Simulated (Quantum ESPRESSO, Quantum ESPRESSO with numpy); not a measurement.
# GeBr2 (invented, fluorite type): band edges, effective masses and transport

How do electrons and holes move in GeBr2 (invented, fluorite type)? Find the band edges, their curvature and the transport coefficients against doping.

Program: Quantum ESPRESSO 7.5. Level of theory: DFT PBE, scalar-relativistic, plane waves, PseudoDojo norm-conserving pseudopotentials. Results are calculated unless marked as measured.

Most raw output is cut from this account.

### Step 1. The starting structure

The structure is cubic, space group Fm-3m (No. 225). The conventional cell has a = 6.461 Å, b = 6.461 Å, c = 6.461 Å, α = 90.00°, β = 90.00°, γ = 90.00°. Nearest to Ge lie 8 Br at 2.80 Å. Nearest to Br lie 4 Ge at 2.80 Å. Farther neighbours and most contacts between anions are not listed.

As a file:

```cif
data_structure
_symmetry_space_group_name_H-M 'Fm-3m'
_symmetry_Int_Tables_number 225
_cell_length_a 6.4608
_cell_length_b 6.4608
_cell_length_c 6.4608
_cell_angle_alpha 90.000
_cell_angle_beta 90.000
_cell_angle_gamma 90.000
_cell_volume 269.68
loop_
_atom_site_label
_atom_site_type_symbol
_atom_site_symmetry_multiplicity
_atom_site_Wyckoff_symbol
_atom_site_fract_x
_atom_site_fract_y
_atom_site_fract_z
_atom_site_occupancy
Ge1 Ge 4 a 0.00000 0.00000 0.00000 1
Br1 Br 8 c 0.25000 0.75000 0.75000 1
```

### Step 2. A first look on a coarse mesh

A cheap first run: it tells metal from semiconductor and sets the mesh and the occupations of what follows.

The input, probe.in:

```
&control
   calculation = 'scf'
   prefix = 'x'
   outdir = './tmp'
   pseudo_dir = './pseudo'
   tprnfor = .true.
   tstress = .true.
   verbosity = 'high'
/
&system
   ibrav = 0
   nat = 3
   ntyp = 2
   ecutwfc = 78.0
   occupations = 'smearing'
   smearing = 'gaussian'
   degauss = 0.01
/
&electrons
   conv_thr = 1.0d-07
   mixing_beta = 0.7
   electron_maxstep = 100
/
ATOMIC_SPECIES
 Ge     72.6300  Ge.upf
 Br     79.9040  Br.upf
CELL_PARAMETERS angstrom
     0.000000000    3.230390000    3.230390000
     3.230390000    0.000000000    3.230390000
     3.230390000    3.230390000    0.000000000
ATOMIC_POSITIONS crystal
 Ge     0.000000000   0.000000000   0.000000000
 Br     0.250000000   0.250000000   0.250000000
 Br     0.750000000   0.750000000   0.750000000
K_POINTS automatic
 6 6 6 0 0 0
```

Command:

```console
OMP_NUM_THREADS=1 mpirun -n 4 pw.x -nk 4 -in probe.in > probe.out
```

Elapsed: 5.8 s, on 4 MPI ranks of Arm Neoverse V2, shared host; peak memory 0.08 GiB; 23 s of CPU time.

This step gave:

| Item | Value |
| --- | --- |
| free energy | -3287.2483 eV |
| energy per atom | -1095.7494 eV |
| volume per atom | 22.47 Å³ |
| pressure | 15.00 GPa |
| gap on the ground-state mesh | 1.453 eV |

The cell starts compressed (15.0 GPa), and the mesh shows a gap of 1.45 eV.

### Step 3. Relaxing the structure

Gaps and masses hang on the geometry, which is therefore relaxed at this level first.

The input, relax.in:

```
&control
   calculation = 'vc-relax'
   prefix = 'x'
   outdir = './tmp'
   pseudo_dir = './pseudo'
   tprnfor = .true.
   tstress = .true.
   forc_conv_thr = 2.0d-05
   etot_conv_thr = 1.0d-07
   nstep = 40
/
&system
   ibrav = 0
   nat = 3
   ntyp = 2
   ecutwfc = 78.0
   occupations = 'fixed'
   nbnd = 16
/
&electrons
   conv_thr = 1.0d-11
   mixing_beta = 0.7
   electron_maxstep = 100
/
&ions
/
&cell
   press_conv_thr = 0.1
/
ATOMIC_SPECIES
 Ge     72.6300  Ge.upf
 Br     79.9040  Br.upf
CELL_PARAMETERS angstrom
     0.000000000    3.230390000    3.230390000
     3.230390000    0.000000000    3.230390000
     3.230390000    3.230390000    0.000000000
ATOMIC_POSITIONS crystal
 Ge     0.000000000   0.000000000   0.000000000
 Br     0.250000000   0.250000000   0.250000000
 Br     0.750000000   0.750000000   0.750000000
K_POINTS automatic
 6 6 6 0 0 0
```

Command:

```console
OMP_NUM_THREADS=1 mpirun -n 4 pw.x -nk 4 -in relax.in > relax.out
```

The job ended after 50 s (4 MPI ranks; peak memory 0.11 GiB).

Relaxation path:

```tsv
step	energy less that of the first step (eV)	largest force (eV/Å)	volume (Å³)
1	0.0000	0.0000	67.42
2	-0.3838	0.0000	72.70
3	-0.6060	0.0000	78.82
4	-0.6497	0.0000	82.98
5	-0.6498	0.0000	83.23
6	-0.6498	0.0000	83.23
7	-0.6831	0.0000	83.23
```

```tsv
conventional cell, symmetrised	before	after	change
a (Å)	6.461	6.931	+7.3 %
b (Å)	6.461	6.931	+7.3 %
c (Å)	6.461	6.931	+7.3 %
volume (Å³/atom)	22.47	27.74	+23.5 %
```

The relaxed structure:

```
Ge Br
1.0
     0.00000    3.46542    3.46542
     3.46542    0.00000    3.46542
     3.46542    3.46542    0.00000
Ge Br
1 2
Cartesian
  0.0000 0.0000 0.0000
  1.7327 1.7327 1.7327
  5.1981 5.1981 5.1981
```

This step gave:

| Property | Result |
| --- | --- |
| free energy | -3287.9314 eV |
| energy per atom | -1095.9771 eV |
| volume per atom | 27.74 Å³ |
| pressure | 1.139 GPa |
| gap on the ground-state mesh | 1.850 eV |

The cell grew by 23.5 % in volume.

### Step 4. Ground state

The self-consistent density of the unstrained cell, on which its band runs build.

The input, scf.in:

```
&control
   calculation = 'scf'
   prefix = 'x'
   outdir = './tmp'
   pseudo_dir = './pseudo'
   tprnfor = .true.
   tstress = .true.
/
&system
   ibrav = 0
   nat = 3
   ntyp = 2
   ecutwfc = 78.0
   occupations = 'fixed'
   nbnd = 16
/
&electrons
   conv_thr = 1.0d-12
   mixing_beta = 0.7
   electron_maxstep = 100
/
ATOMIC_SPECIES
 Ge     72.6300  Ge.upf
 Br     79.9040  Br.upf
CELL_PARAMETERS angstrom
     0.000000000    3.465423484    3.465423484
     3.465423484    0.000000000    3.465423484
     3.465423484    3.465423484    0.000000000
ATOMIC_POSITIONS crystal
 Ge     0.000000000   0.000000000   0.000000000
 Br     0.250000000   0.250000000   0.250000000
 Br     0.750000000   0.750000000   0.750000000
K_POINTS automatic
 6 6 6 0 0 0
```

Command:

```console
OMP_NUM_THREADS=1 mpirun -n 4 pw.x -nk 4 -in scf.in > scf.out
```

Run time: 13 s. Hardware: 4 MPI ranks; peak memory 0.1 GiB; 53 s of CPU time.

At this level the gap is 1.85 eV on the k-mesh of the self-consistent run, which can miss the band edges.

### Step 5. Bands over the whole zone

Transport needs the bands over the whole zone. They are solved at fixed density on 14×14×14 points, with empty bands.

nscf.in, as its differences from scf.in of step 4:

```diff
@@ -1,3 +1,4 @@
 &control
-   calculation = 'scf'
+  verbosity = 'high'
+   calculation = 'nscf'
    prefix = 'x'
@@ -5,6 +6,5 @@
    pseudo_dir = './pseudo'
-   tprnfor = .true.
-   tstress = .true.
 /
 &system
+  nbnd = 23
    ibrav = 0
@@ -14,5 +14,6 @@
    occupations = 'fixed'
-   nbnd = 16
 /
 &electrons
+  diago_full_acc = .true.
+  diago_thr_init = 1.0d-9
    conv_thr = 1.0d-12
@@ -33,2 +34,2 @@
 K_POINTS automatic
- 6 6 6 0 0 0
+ 14 14 14 0 0 0
```

Command:

```console
OMP_NUM_THREADS=1 mpirun -n 4 pw.x -nk 4 -in nscf.in > nscf.out
```

Elapsed: 43 s, on 4 MPI ranks; peak memory 0.08 GiB; 2.8 min of CPU time.

Numbers from this step:

```
gap on the band mesh : 1.794 eV
```

### Step 6. Bands along a path

Eigenvalues along a path through the zone show the dispersion between the points of the mesh.

A path through the symmetry points, for the eye.

bands.in, as its differences from nscf.in of step 5:

```diff
@@ -2,3 +2,3 @@
   verbosity = 'high'
-   calculation = 'nscf'
+   calculation = 'bands'
    prefix = 'x'
@@ -33,3 +33,12 @@
  Br     0.750000000   0.750000000   0.750000000
-K_POINTS automatic
- 14 14 14 0 0 0
+K_POINTS crystal
+ 50
+   0.000000000  0.000000000  0.000000000 1
+   0.062500000  0.000000000  0.062500000 1
+   0.125000000  0.000000000  0.125000000 1
+   0.187500000  0.000000000  0.187500000 1
+   0.250000000  0.000000000  0.250000000 1
+   0.312500000  0.000000000  0.312500000 1
+   0.375000000  0.000000000  0.375000000 1
+   0.437500000  0.000000000  0.437500000 1
+      [... 42 more points cut here ...]
```

Command:

```console
OMP_NUM_THREADS=1 mpirun -n 4 pw.x -nk 4 -in bands.in > bands.out
```

The job ended after 20 s (4 MPI ranks; peak memory 0.08 GiB; 81 s of CPU time).

Electronic bands along the path, in eV, zero at the Fermi or highest occupied level of the dense run; v1 is the highest filled band, c1 the lowest empty one:

```tsv
point	v4	v3	v2	v1	c1	c2	c3
Γ	-2.67	-1.43	-1.43	-1.43	2.19	2.19	2.19
halfway	-1.52	-1.51	-0.84	-0.84	1.78	3.35	3.35
X	-1.74	-0.40	-0.40	0.00	2.05	4.36	4.36
halfway	-1.58	-0.77	-0.53	-0.03	2.47	4.15	4.25
U	-1.44	-1.23	-0.85	-0.13	3.23	3.81	3.96
jump to K	-1.44	-1.23	-0.85	-0.13	3.23	3.81	3.96
halfway	-2.40	-2.11	-0.76	-0.70	2.73	2.75	3.45
Γ	-2.67	-1.43	-1.43	-1.43	2.19	2.19	2.19
halfway	-2.73	-1.68	-1.68	-0.49	2.73	2.75	2.75
L	-2.72	-1.98	-1.98	-0.27	3.51	3.51	4.08
halfway	-2.66	-1.13	-0.82	-0.66	3.59	3.60	3.83
W	-2.59	-1.23	-0.26	-0.16	3.61	3.61	3.63
halfway	-1.48	-1.26	-0.35	-0.06	2.73	3.98	4.17
X	-1.74	-0.40	-0.40	0.00	2.05	4.36	4.36
```

On this path the gap is indirect, 1.78 eV, with the valence top at X and the conduction bottom between Γ and X. The least direct gap is 2.05 eV.

### Step 7. Locating the extrema

An extremum need not lie on a mesh point. Small steps around each candidate give slope and curvature, and a Newton step moves towards the true extremum.

The input, bands.in:

```
&control
  verbosity = 'high'
   calculation = 'bands'
   prefix = 'x'
   outdir = './tmp'
   pseudo_dir = './pseudo'
/
&system
  nbnd = 23
   ibrav = 0
   nat = 3
   ntyp = 2
   ecutwfc = 78.0
   occupations = 'fixed'
/
&electrons
  diago_full_acc = .true.
  diago_thr_init = 1.0d-9
   conv_thr = 1.0d-12
   mixing_beta = 0.7
   electron_maxstep = 100
/
ATOMIC_SPECIES
 Ge     72.6300  Ge.upf
 Br     79.9040  Br.upf
CELL_PARAMETERS angstrom
     0.000000000    3.465423484    3.465423484
     3.465423484    0.000000000    3.465423484
     3.465423484    3.465423484    0.000000000
ATOMIC_POSITIONS crystal
 Ge     0.000000000   0.000000000   0.000000000
 Br     0.250000000   0.250000000   0.250000000
 Br     0.750000000   0.750000000   0.750000000
K_POINTS crystal
 19
   0.000000000  0.285714286  0.285714286 1
   0.000000000  0.316643764  0.316643764 1
   0.030929479  0.285714286  0.316643764 1
   0.030929479  0.316643764  0.285714286 1
   0.021870444  0.307584730  0.329455174 1
  -0.021870444  0.307584730  0.285714286 1
   0.021870444  0.329455174  0.307584730 1
  -0.021870444  0.285714286  0.307584730 1
   0.043740888  0.307584730  0.307584730 1
   0.000000000  0.263843842  0.307584730 1
   0.000000000  0.254784807  0.254784807 1
  -0.030929479  0.285714286  0.254784807 1
  -0.030929479  0.254784807  0.285714286 1
  -0.021870444  0.263843842  0.241973397 1
   0.021870444  0.263843842  0.285714286 1
  -0.021870444  0.241973397  0.263843842 1
   0.021870444  0.285714286  0.263843842 1
  -0.043740888  0.263843842  0.263843842 1
   0.000000000  0.307584730  0.263843842 1
```

Wall time 8.1 s (4 MPI ranks); peak memory 0.08 GiB; 32 s of CPU time.

### Step 8. Locating the extrema

The input, bands.in:

```
&control
  verbosity = 'high'
   calculation = 'bands'
   prefix = 'x'
   outdir = './tmp'
   pseudo_dir = './pseudo'
/
&system
  nbnd = 23
   ibrav = 0
   nat = 3
   ntyp = 2
   ecutwfc = 78.0
   occupations = 'fixed'
/
&electrons
  diago_full_acc = .true.
  diago_thr_init = 1.0d-9
   conv_thr = 1.0d-12
   mixing_beta = 0.7
   electron_maxstep = 100
/
ATOMIC_SPECIES
 Ge     72.6300  Ge.upf
 Br     79.9040  Br.upf
CELL_PARAMETERS angstrom
     0.000000000    3.465423484    3.465423484
     3.465423484    0.000000000    3.465423484
     3.465423484    3.465423484    0.000000000
ATOMIC_POSITIONS crystal
 Ge     0.000000000   0.000000000   0.000000000
 Br     0.250000000   0.250000000   0.250000000
 Br     0.750000000   0.750000000   0.750000000
K_POINTS crystal
 19
   0.000000000  0.244026262  0.244026262 1
   0.000000000  0.254336088  0.254336088 1
   0.010309826  0.244026262  0.254336088 1
   0.010309826  0.254336088  0.244026262 1
   0.007290148  0.251316410  0.258606558 1
  -0.007290148  0.251316410  0.244026262 1
   0.007290148  0.258606558  0.251316410 1
  -0.007290148  0.244026262  0.251316410 1
   0.014580296  0.251316410  0.251316410 1
   0.000000000  0.236736114  0.251316410 1
   0.000000000  0.233716435  0.233716435 1
  -0.010309826  0.244026262  0.233716435 1
  -0.010309826  0.233716435  0.244026262 1
  -0.007290148  0.236736114  0.229445966 1
   0.007290148  0.236736114  0.244026262 1
  -0.007290148  0.229445966  0.236736114 1
   0.007290148  0.244026262  0.236736114 1
  -0.014580296  0.236736114  0.236736114 1
   0.000000000  0.251316410  0.236736114 1
```

The job ended after 8.3 s (4 MPI ranks; peak memory 0.08 GiB; 33 s of CPU time).

### Step 9. Effective masses

The curvature is taken from levels at small steps around each extremum, in 13 directions and at two step lengths.

The input, bands.in:

```
&control
  verbosity = 'high'
   calculation = 'bands'
   prefix = 'x'
   outdir = './tmp'
   pseudo_dir = './pseudo'
/
&system
  nbnd = 23
   ibrav = 0
   nat = 3
   ntyp = 2
   ecutwfc = 78.0
   occupations = 'fixed'
/
&electrons
  diago_full_acc = .true.
  diago_thr_init = 1.0d-9
   conv_thr = 1.0d-12
   mixing_beta = 0.7
   electron_maxstep = 100
/
ATOMIC_SPECIES
 Ge     72.6300  Ge.upf
 Br     79.9040  Br.upf
CELL_PARAMETERS angstrom
     0.000000000    3.465423484    3.465423484
     3.465423484    0.000000000    3.465423484
     3.465423484    3.465423484    0.000000000
ATOMIC_POSITIONS crystal
 Ge     0.000000000   0.000000000   0.000000000
 Br     0.250000000   0.250000000   0.250000000
 Br     0.750000000   0.750000000   0.750000000
K_POINTS crystal
 159
   0.000000000  0.249446896  0.249446896 1
   0.000000000  0.271508467  0.271508467 1
   0.022061571  0.249446896  0.271508467 1
   0.022061571  0.271508467  0.249446896 1
   0.015599887  0.265046782  0.280646669 1
  -0.015599887  0.265046782  0.249446896 1
   0.015599887  0.280646669  0.265046782 1
  -0.015599887  0.249446896  0.265046782 1
      [... 151 more points cut here ...]
```

It took 64 s on 4 MPI ranks; peak memory 0.08 GiB.

This step gave:

| Quantity | Value |
| --- | --- |
| gap | 1.779 eV |
| least direct gap at the extrema | 2.054 eV |

Principal masses from central differences at 0.008 and 0.03 1/Å; none where several bands meet, where no mass tensor could be fitted or where the gap at the point is too small for a parabola; 0.04 and 0.08 1/Å away from Γ, extrapolated to zero step, since the plane-wave count jumps with k. Band extrema:

```tsv
band	point	k1	k2	k3	valleys in the zone	degeneracy	E - E_VBM (eV)	direct gap there (eV)	m1 (m_e)	m2 (m_e)	m3 (m_e)	DOS mass of one valley (m_e)	conductivity mass (m_e)	non-parabolicity (1/eV)
conduction	Γ-X 0.50	0	0.2494	0.2494	6	1	1.779	2.624	0.281	0.281	1.03	0.434	0.371	-
valence	X	0	-0.5	-0.5	3	1	0	2.054	0.342	3.08	3.08	1.48	0.839	-
valence	L	0	0	-0.5	4	1	-0.2656	3.772	0.756	0.756	4.13	1.33	1.04	-
```

Cartesian directions of the cell. Directional masses, by row:

```tsv
band	point	branch from the edge	offset from the edge (eV)	m along 100 (m_e)	m along 010 (m_e)	m along 001 (m_e)	m along 110 (m_e)	m along 101 (m_e)	m along 011 (m_e)	m along 111 (m_e)
conduction	Γ-X 0.50	1	0	1.03	0.281	0.281	0.442	0.442	0.281	0.371
valence	X	1	0	0.342	3.08	3.08	0.615	0.615	3.08	0.839
valence	L	1	0	1.04	1.04	1.04	1.66	0.756	0.756	0.832
```

The band alignment (eV, zero at the valence-band maximum):

```tsv
	energy (eV)
conduction Γ-X 0.50	1.78
valence X	0.00
valence L	-0.27
```

The refined gap is 1.779 eV, 72 meV under the value on the ground-state mesh, which misses an extremum.

### Step 10. Boltzmann transport at constant relaxation time

Boltzmann transport with one relaxation time: doping only moves the chemical potential, and τ drops out of the Seebeck and Hall coefficients.

This step: DFT PBE, scalar-relativistic, plane waves, PseudoDojo norm-conserving pseudopotentials (Quantum ESPRESSO with numpy post-processing).

This step gave:

| Item | Value |
| --- | --- |
| hole density-of-states mass at 300 K | 3.07 m_e, all valleys |
| electron density-of-states mass at 300 K | 1.59 m_e, all valleys; rough where light |
| gap used | 1.779 eV |

(Continued in part 2 of 2.)

[Launcher and loader lines and one remark on files are left out of these logs.]

[Logs are printed without paths, hosts, clocks, repeated set-up lines and the standing remarks that a program may print on its own settings, such as how far it seeks lower states.]

[Hosts, paths, dates, database ids (printed as entryN), source tags and the programs' standing remarks are cut or masked in the printed files.]
